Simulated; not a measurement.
# Resistance of the hcp Ru(0001) / hcp Re(0001) interface, part 2 of 3

Wanted: 2AR for the hcp Ru(0001) / hcp Re(0001) interface, at several levels.

unnamed code; plane-wave DFT, PBE, PAW files; ballistic transport by layer matching (Landauer), zero bias; PAW set soft_1 (the session's first sound run).

So far, T over the leads' mean channel count: step 3 (resistance: PBE) 0.659.

## 5. Resistance: PBE, coarse mesh

This step: plane-wave DFT, PBE, PAW files; ballistic transport by layer matching (Landauer), zero bias; specific resistance of one interface, 1/T less the mean of the leads' 1/N; PAW set soft_1.

This step gave:

| Item | Value |
| --- | --- |
| area resistance | 0.2894 fΩ m² |
| T over the leads' mean channel count | 0.6728 |
| twice the interface resistance (2AR, or 2AR* for magnets) | 0.5787 fΩ m² |

Twice the interface resistance is 0.579 fΩ m² here, against 0.626 in the first run; 67.3 % of the two leads' mean channel count pass, 65.9 % before.

## 6. Transmission: LDA

The functional changes to LDA at the same atoms, which shifts d bands against the Fermi level. To save time only the energies from -0.06 to 0.06 eV are solved. The mesh is 52×52 and the cutoff, the files' own for this level, 420 eV.

This step: plane-wave DFT, LDA, PAW files; ballistic transport by layer matching (Landauer), zero bias; PAW set soft_1.

Input file input.yaml:

```yaml
crystal:
  lattice:
    - [2.7333, 0.0, 0.0]
    - [-1.36665, 2.3671072362, 0.0]
    - [0.0, 0.0, 52.467193596]
  atoms:
    - { symbol: Ru, position: [0.0, 0.0, 0.019059529] }
    - { symbol: Ru, position: [0.3333333333, 0.6666666667, 0.059048062] }
    - { symbol: Ru, position: [0.0, 0.0, 0.099036595] }
    - { symbol: Ru, position: [0.3333333333, 0.6666666667, 0.139025128] }
    - { symbol: Ru, position: [0.0, 0.0, 0.179013661] }
    - { symbol: Ru, position: [0.3333333333, 0.6666666667, 0.219002194] }
    - { symbol: Ru, position: [0.0, 0.0, 0.258990727] }
    - { symbol: Ru, position: [0.3333333333, 0.6666666667, 0.29897926] }
    - { symbol: Ru, position: [0.0, 0.0, 0.338967793] }
    - { symbol: Ru, position: [0.3333333333, 0.6666666667, 0.378956326] }
    - { symbol: Ru, position: [0.0, 0.0, 0.418944859] }
    - { symbol: Ru, position: [0.3333333333, 0.6666666667, 0.458933392] }
    - { symbol: Re, position: [0.0, 0.0, 0.5006000587] }
    - { symbol: Re, position: [0.3333333333, 0.6666666667, 0.543944859] }
    - { symbol: Re, position: [0.0, 0.0, 0.5872896593] }
    - { symbol: Re, position: [0.3333333333, 0.6666666667, 0.6306344597] }
    - { symbol: Re, position: [0.0, 0.0, 0.67397926] }
    - { symbol: Re, position: [0.3333333333, 0.6666666667, 0.7173240603] }
    - { symbol: Re, position: [0.0, 0.0, 0.7606688607] }
    - { symbol: Re, position: [0.3333333333, 0.6666666667, 0.804013661] }
    - { symbol: Re, position: [0.0, 0.0, 0.8473584614] }
    - { symbol: Re, position: [0.3333333333, 0.6666666667, 0.8907032617] }
    - { symbol: Re, position: [0.0, 0.0, 0.934048062] }
    - { symbol: Re, position: [0.3333333333, 0.6666666667, 0.9773928624] }
kpoints:
  mp_grid: { grid: [16, 16, 1] }
hamiltonian:
  xc: lda
  pseudopotentials: { kind: paw, paw: { folder: soft_1 }, xc_functional: pbe }
scf:
  occupations: { method: fermi_dirac, width: 0.1 }
output:
  transmission:
    leads: [[5, 7], [17, 19]]
    kmesh: [52, 52]
    e_range: [-0.06, 0.06]
    de: 0.04
  write_potential: true
  write_density: true
  volumetric_format: npy
```

On the command line:

```console
$ dft run input.yaml --threads 4 --pin off --max-ram 15360MiB --backend cpu --events-out ev --progress --plain --runs-dir out
```

Numbers of over 12 decimals in the logs are rounded to 6 here.

Output:

```text
[...]
Crystal: 24 atoms, lattice volume = 339.463 Å³
Basis set: ecut = 420 eV, 6685 PW (Γ)
Bands: 224, of which v1, the nominal top of the filled ones, is band 186 counted from 1 (185 counted from 0)
Symmetry: 12 space group operations
[...]
k-points: 30 of 256
[...]
SCF iter   1: F=—  HF=-196435.588335 eV  |F-HF|=—  |Δ(HF+E_count)|=         —  Δρ=1.80e-1  dr2=6.72e3  ethr=3.10e-3  ⟨swp⟩=5.0  Hψ=21146  notcnv=0  defer=12
[...]
SCF iter  11: F=-196402.777578 eV  HF=-196402.777578 eV  |F-HF|=1.97e-8  |Δ(HF+E_count)|=   5.59e-9  Δρ=3.85e-7  dr2=1.99e-8  ethr=2.69e-11  ⟨swp⟩=5.7  Hψ=16473  notcnv=0
SCF 1 converged in 11 iterations: F = -196402.777578 eV  dr2 = 1.99e-8
[...]
transmission: 1441 of 14364 steps passed
transmission: 2874 of 14364 steps passed
[...]
transmission: 14364 of 14364 steps passed
SCF converged after 11 iterations
Free energy (F): -196402.777578 eV
[...]
Internal energy: -196402.144698 eV  (E = F + TS)
E sigma→0 (E₀):  -196402.461138 eV
Entropy (-TS):   -0.632880 eV (-26.370 meV/atom)
Fermi energy:    23.391063 eV
[...]
--- Band table (eV; the first three rows and the last of 30) ---
  k-point 0: bands = [... 182 lower, 22.1718, 22.2671, 22.2671, 22.4198, 22.4198, 22.5017, 22.5017, 22.5104, ... 34 higher]
  k-point 1: bands = [... 182 lower, 22.1304, 22.1958, 22.2421, 22.3582, 22.3899, 22.4742, 22.4817, 22.5291, ... 34 higher]
  k-point 2: bands = [... 182 lower, 22.2256, 22.3019, 22.3062, 22.3559, 22.3884, 22.4107, 22.4735, 22.4971, ... 34 higher]
  k-point 29: bands = [... 182 lower, 23.2358, 23.6874, 23.6895, 24.2703, 24.2807, 24.3302, 24.3665, 24.3930, ... 34 higher]
--- Transmission ---
  basis      : 55 plane waves across, 57 finite elements along
  points     : 252, standing for a mesh of 52 x 52
[...]
channels       : 1.453402e0 a spin
[...]
slowest decay  : 0.0378 /Å at (0.3077, 0.0192)
[...]
channels       : 1.343935e0 a spin
[...]
slowest decay  : 0.0478 /Å at (0.1346, 0.0769)
  junction   : crystal 0 to crystal 1, 13.24 to 34.92 Å
    transmission   : 9.213430e-1 a spin
[...]
```

Run time: 1.7 min. Hardware: 4 threads of Arm Neoverse V1, shared host; peak memory 2.6 GiB.

This step gave:

- free energy: -196402.7776 eV
- energy at zero smearing: -196402.4611 eV
- Fermi energy: 23.39 eV
- step of the lead's potential: 1.6 meV
- step of the upper lead's potential: 5 meV

Per spin. The transmission, zone mean by energy, zero at the Fermi level:

```
energy (eV)  transmission, zone mean
    -0.0600                    0.921
    -0.0200                    0.921
     0.0200                    0.911
     0.0600                    0.905
```

Over the solved energies the transmission per spin lies between 0.905 and 0.921, out of 1.42 channels of the lead on average (up to 1.45).

## 7. Resistance: LDA

This step: plane-wave DFT, LDA, PAW files; ballistic transport by layer matching (Landauer), zero bias; specific resistance of one interface, 1/T less the mean of the leads' 1/N; PAW set soft_1.

Numbers from this step:

```yaml
area_resistance: 0.3078 fΩ m²
t_over_the_leads_mean_channel_count: 0.6623
twice_the_interface_resistance_2ar_or_2ar_star_for_magnets: 0.6157 fΩ m²
```

Twice the interface resistance is 0.616 fΩ m² here, against 0.626 in the first run; 66.2 % of the two leads' mean channel count pass, 65.9 % before.

## 8. Transmission: r2SCAN, cutoff 500 eV

The same with r2SCAN, the dearer rung. To save time only the energies from -0.06 to 0.06 eV are solved. The mesh is 52×52 and the cutoff, the files' own for this level, 500 eV.

This step: plane-wave DFT, r2SCAN, PAW files; ballistic transport by layer matching (Landauer), zero bias; PAW set soft_1.

Edit input.yaml of step 6 so:

```diff
@@ -33,4 +33,4 @@
 hamiltonian:
-  xc: lda
-  pseudopotentials: { kind: paw, paw: { folder: soft_1 }, xc_functional: pbe }
+  xc: r2scan
+  pseudopotentials: { kind: paw, paw: { folder: soft_1 } }
 scf:
```

Output:

```text
[...]
Crystal: 24 atoms, lattice volume = 339.463 Å³
Basis set: ecut = 500 eV, 8387 PW (Γ), exchange–correlation on 80×80×1536 points (64 copies of the dense FFT grid, shifted against one another)
Bands: 224, of which v1, the nominal top of the filled ones, is band 186 counted from 1 (185 counted from 0)
Symmetry: 12 space group operations
[...]
k-points: 30 of 256
[...]
SCF iter   1: F=—  HF=-201298.046870 eV  |F-HF|=—  |Δ(HF+E_count)|=         —  Δρ=1.69e-1  dr2=6.33e3  dr2_τ=8.33e0  ethr=3.10e-3  ⟨swp⟩=5.0  Hψ=21764  notcnv=0  defer=14
[...]
SCF iter  15: F=-201271.705433 eV  HF=-201271.705433 eV  |F-HF|=4.13e-8  |Δ(HF+E_count)|=   2.37e-8  Δρ=2.63e-6  dr2=6.48e-8  dr2_τ=3.07e-9  ethr=2.69e-11  ⟨swp⟩=6.6  Hψ=15455  notcnv=0
SCF 1 converged in 15 iterations: F = -201271.705433 eV  dr2 = 6.48e-8
[...]
transmission: 1415 of 14112 steps passed
transmission: 2823 of 14112 steps passed
[...]
transmission: 14112 of 14112 steps passed
SCF converged after 15 iterations
Free energy (F): -201271.705433 eV
[...]
Internal energy: -201271.107759 eV  (E = F + TS)
E sigma→0 (E₀):  -201271.406596 eV
Entropy (-TS):   -0.597674 eV (-24.903 meV/atom)
Fermi energy:    23.569285 eV
[...]
--- Band table (eV; the first three rows and the last of 30) ---
  k-point 0: bands = [... 182 lower, 22.3049, 22.4295, 22.4295, 22.5654, 22.5904, 22.5904, 22.6422, 22.6422, ... 34 higher]
  k-point 1: bands = [... 182 lower, 22.2597, 22.3287, 22.4020, 22.5114, 22.5493, 22.6033, 22.6292, 22.6491, ... 34 higher]
  k-point 2: bands = [... 182 lower, 22.3929, 22.4238, 22.4647, 22.5280, 22.5348, 22.5724, 22.5836, 22.6212, ... 34 higher]
  k-point 29: bands = [... 182 lower, 23.4145, 23.8873, 23.8902, 24.4948, 24.4983, 24.5516, 24.5892, 24.6142, ... 34 higher]
--- Transmission ---
  basis      : 61 plane waves across, 56 finite elements along
  points     : 252, standing for a mesh of 52 x 52
[...]
channels       : 1.466716e0 a spin
[...]
slowest decay  : 0.0337 /Å at (0.3077, 0.0192)
[...]
channels       : 1.326183e0 a spin
[...]
slowest decay  : 0.0345 /Å at (0.0192, 0.0192)
  junction   : crystal 0 to crystal 1, 13.24 to 34.92 Å
    transmission   : 9.077115e-1 a spin
[...]
```

It took 3.1 min on 4 threads; peak memory 3.7 GiB.

This step gave:

* free energy: -201271.7054 eV
* energy at zero smearing: -201271.4066 eV
* Fermi energy: 23.57 eV
* step of the lead's potential: 2.6 meV
* step of the upper lead's potential: 3.4 meV

Per spin. Table of transmission, zone mean by energy, zero at the Fermi level:

```
energy (eV)  transmission, zone mean
    -0.0600                    0.902
    -0.0200                    0.908
     0.0200                    0.897
     0.0600                    0.873
```

Over the solved energies the transmission per spin lies between 0.873 and 0.908, out of 1.42 channels of the lead on average (up to 1.47).

## 9. Resistance: r2SCAN

This step: plane-wave DFT, r2SCAN, PAW files; ballistic transport by layer matching (Landauer), zero bias; specific resistance of one interface, 1/T less the mean of the leads' 1/N; PAW set soft_1.

This step gave:

```yaml
area_resistance: 0.3235 fΩ m²
t_over_the_leads_mean_channel_count: 0.6524
twice_the_interface_resistance_2ar_or_2ar_star_for_magnets: 0.6470 fΩ m²
```

Twice the interface resistance is 0.647 fΩ m² here, against 0.626 in the first run; 65.2 % of the two leads' mean channel count pass, 65.9 % before.

## 10. Transmission: PBE on the lower metal's lattice, in plane spacing 2.7058 Å, lattice of Ru

The common lattice is now the lower metal's own, which puts all the misfit on the upper one. To save time only the energies from -0.06 to 0.06 eV are solved. The mesh is 52×52 and the cutoff, the files' own for this level, 420 eV.

This step: plane-wave DFT, PBE, PAW files; ballistic transport by layer matching (Landauer), zero bias; PAW set soft_1.

The cell differs from the one that the last finished run ended in (a 2.733 → 2.706 Å, b 2.733 → 2.706 Å, c 52.467 → 53.539 Å).

Input file input.yaml:

```yaml
crystal:
  lattice:
    - [2.7058, 0.0, 0.0]
    - [-1.3529, 2.3432915376, 0.0]
    - [0.0, 0.0, 53.5390983263]
  atoms:
    - { symbol: Ru, position: [0.0, 0.0, 0.0186779388] }
    - { symbol: Ru, position: [0.3333333333, 0.6666666667, 0.0586664718] }
    - { symbol: Ru, position: [0.0, 0.0, 0.0986550048] }
    - { symbol: Ru, position: [0.3333333333, 0.6666666667, 0.1386435378] }
    - { symbol: Ru, position: [0.0, 0.0, 0.1786320707] }
    - { symbol: Ru, position: [0.3333333333, 0.6666666667, 0.2186206037] }
    - { symbol: Ru, position: [0.0, 0.0, 0.2586091367] }
    - { symbol: Ru, position: [0.3333333333, 0.6666666667, 0.2985976697] }
    - { symbol: Ru, position: [0.0, 0.0, 0.3385862027] }
    - { symbol: Ru, position: [0.3333333333, 0.6666666667, 0.3785747357] }
    - { symbol: Ru, position: [0.0, 0.0, 0.4185632687] }
    - { symbol: Ru, position: [0.3333333333, 0.6666666667, 0.4585518017] }
    - { symbol: Re, position: [0.0, 0.0, 0.5002184684] }
    - { symbol: Re, position: [0.3333333333, 0.6666666667, 0.5435632687] }
    - { symbol: Re, position: [0.0, 0.0, 0.5869080691] }
    - { symbol: Re, position: [0.3333333333, 0.6666666667, 0.6302528694] }
    - { symbol: Re, position: [0.0, 0.0, 0.6735976697] }
    - { symbol: Re, position: [0.3333333333, 0.6666666667, 0.7169424701] }
    - { symbol: Re, position: [0.0, 0.0, 0.7602872704] }
    - { symbol: Re, position: [0.3333333333, 0.6666666667, 0.8036320707] }
    - { symbol: Re, position: [0.0, 0.0, 0.8469768711] }
    - { symbol: Re, position: [0.3333333333, 0.6666666667, 0.8903216714] }
    - { symbol: Re, position: [0.0, 0.0, 0.9336664718] }
    - { symbol: Re, position: [0.3333333333, 0.6666666667, 0.9770112721] }
kpoints:
  mp_grid: { grid: [16, 16, 1] }
hamiltonian:
  xc: pbe
  pseudopotentials: { kind: paw, paw: { folder: soft_1 } }
scf:
  occupations: { method: fermi_dirac, width: 0.1 }
output:
  transmission:
    leads: [[5, 7], [17, 19]]
    kmesh: [52, 52]
    e_range: [-0.06, 0.06]
    de: 0.04
  write_potential: true
  write_density: true
  volumetric_format: npy
```

Output:

```text
[...]
Crystal: 24 atoms, lattice volume = 339.463 Å³
Basis set: ecut = 420 eV, 6689 PW (Γ)
Bands: 224, of which v1, the nominal top of the filled ones, is band 186 counted from 1 (185 counted from 0)
Symmetry: 12 space group operations
[...]
k-points: 30 of 256
[...]
SCF iter   1: F=—  HF=-201005.114712 eV  |F-HF|=—  |Δ(HF+E_count)|=         —  Δρ=1.73e-1  dr2=6.41e3  ethr=3.10e-3  ⟨swp⟩=5.0  Hψ=21003  notcnv=0  defer=13
[...]
SCF iter  11: F=-200976.125787 eV  HF=-200976.125787 eV  |F-HF|=1.72e-8  |Δ(HF+E_count)|=   2.30e-9  Δρ=3.22e-7  dr2=1.74e-8  ethr=2.69e-11  ⟨swp⟩=6.5  Hψ=12272  notcnv=0
SCF 1 converged in 11 iterations: F = -200976.125787 eV  dr2 = 1.74e-8
[...]
transmission: 1466 of 14616 steps passed
transmission: 2924 of 14616 steps passed
[...]
transmission: 14616 of 14616 steps passed
SCF converged after 11 iterations
Free energy (F): -200976.125787 eV
[...]
Internal energy: -200975.485848 eV  (E = F + TS)
E sigma→0 (E₀):  -200975.805818 eV
Entropy (-TS):   -0.639939 eV (-26.664 meV/atom)
Fermi energy:    23.761538 eV
[...]
--- Band table (eV; the first three rows and the last of 30) ---
  k-point 0: bands = [... 182 lower, 22.6126, 22.6126, 22.6645, 22.6832, 22.6832, 22.7425, 22.7425, 22.8230, ... 34 higher]
  k-point 1: bands = [... 182 lower, 22.5891, 22.5969, 22.6452, 22.6525, 22.6901, 22.7478, 22.7528, 22.8779, ... 34 higher]
  k-point 2: bands = [... 182 lower, 22.6201, 22.6276, 22.6567, 22.6579, 22.6813, 22.7455, 22.7682, 22.8416, ... 34 higher]
  k-point 29: bands = [... 182 lower, 23.4865, 23.9159, 23.9193, 24.4694, 24.4851, 24.5670, 24.6275, 24.7071, ... 34 higher]
--- Transmission ---
  basis      : 55 plane waves across, 58 finite elements along
  points     : 252, standing for a mesh of 52 x 52
[...]
channels       : 1.402367e0 a spin
[...]
slowest decay  : 0.0533 /Å at (0.3077, 0.0000)
[...]
channels       : 1.379068e0 a spin
[...]
slowest decay  : 0.0460 /Å at (0.1154, 0.0192)
  junction   : crystal 0 to crystal 1, 13.47 to 36.53 Å
    transmission   : 8.813096e-1 a spin
[...]
```

Elapsed: 1.7 min, on 4 threads; peak memory 2.6 GiB; 6.3 min of CPU time.

Numbers from this step:

| Quantity | Value |
| --- | --- |
| free energy | -200976.1258 eV |
| energy at zero smearing | -200975.8058 eV |
| Fermi energy | 23.76 eV |
| cell area | 6.340 Å² |
| step of the lead's potential | 3.3 meV |
| step of the upper lead's potential | 1.3 meV |

Per spin. Table of transmission, zone mean by energy, zero at the Fermi level:

```
energy (eV)  transmission, zone mean
    -0.0600                    0.901
    -0.0200                    0.881
     0.0200                    0.871
     0.0600                    0.854
```

Over the solved energies the transmission per spin lies between 0.854 and 0.901, out of 1.39 channels of the lead on average (up to 1.42).

## 11. Resistance: PBE on the lower metal's lattice

This step: plane-wave DFT, PBE, PAW files; ballistic transport by layer matching (Landauer), zero bias; specific resistance of one interface, 1/T less the mean of the leads' 1/N; PAW set soft_1.

Numbers from this step:

```yaml
area_resistance: 0.3412 fΩ m²
t_over_the_leads_mean_channel_count: 0.6344
twice_the_interface_resistance_2ar_or_2ar_star_for_magnets: 0.6824 fΩ m²
```

Twice the interface resistance is 0.682 fΩ m² here, against 0.626 in the first run; 63.4 % of the two leads' mean channel count pass, 65.9 % before.

[end of part 2 of 3]

[Logs are printed without paths, hosts, clocks, repeated set-up lines and the standing remarks that a program may print on its own settings, such as how far it seeks lower states.]

[Hosts, paths, dates, database ids (printed as entryN), source tags and the programs' standing remarks are cut or masked in the printed files.]
